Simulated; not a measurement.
# Gate voltage at the highest density: 1T-NiCl2 monolayer

A layer charged from two gates alike needs a voltage that grows with the carrier density; the slope is e over the total capacitance.

**Method.** Plane waves with PAW datasets (the program's set soft_2), PBE-D3(BJ); isolated slab, charged sheets 6 Å from the outer atoms behind model barriers, atoms held, Fermi-Dirac smearing of 0.02585 eV. The voltage is that of the gates (their mean) against the layer's Fermi level, from the uncharged case, which has a gap of 1.17 eV.

```
  run  added electrons (10¹³ per cm²)  gate voltage (V)
run 1                            0.50              0.77
run 2                            2.00              1.52
run 3                            6.00                 ?
```

Q: Estimate the withheld value from the rows shown.

Two rows fix a line: slope = (1.52 − 0.77) / (2.00 − 0.50) = 0.5000, intercept 0.5200. The capacitance is 1.602/0.5000 = 3.20 µF/cm², against 2.95 µF/cm² for plates 6 Å apart in vacuum on both sides; it is the larger, as where the added charge has its centre outside the outer atoms (not examined here). The intercept is mostly the shift of the Fermi level from inside the gap to the band edge. At 6.00 it gives 0.5000 × 6.00 + 0.5200 = 3.52 V, beyond the rows fitted. Rounding of the rows alone allows about ±0.032 V there; two rows can't show whether the line holds.

The run itself gives 3.43 V: a miss of −0.09 V, or 2.6 % of the value. The capacitance rises a little towards the highest density.

Caveats: The gates are model sheets, not atoms, and low densities sample few k-points.

Measured cost of this study's runs, whether or not they are used above (PBE-D3(BJ), spin-polarised, NiCl2, 3 atoms, cutoff 420 eV), all on 8 threads of Arm Neoverse V2, shared host:

| run | charge | k-mesh | wall time |
| --- | --- | --- | --- |
| cell relaxation | 0 | 12×12×1 | 17 s |
| SCF, bands and DOS | 0 | 48×48×1 | 60 s |
| SCF | -0.00516 | 48×48×1 | 55 s |
| SCF | +0.00516 | 48×48×1 | 56 s |
| SCF | -0.020644 | 48×48×1 | 55 s |
| SCF | +0.020644 | 48×48×1 | 54 s |
| SCF, bands and DOS | -0.06193 | 48×48×1 | 55 s |
| SCF, bands and DOS | +0.06193 | 48×48×1 | 64 s |

[Logs are printed without paths, hosts, clocks, repeated set-up lines and the standing remarks that a program may print on its own settings, such as how far it seeks lower states.]
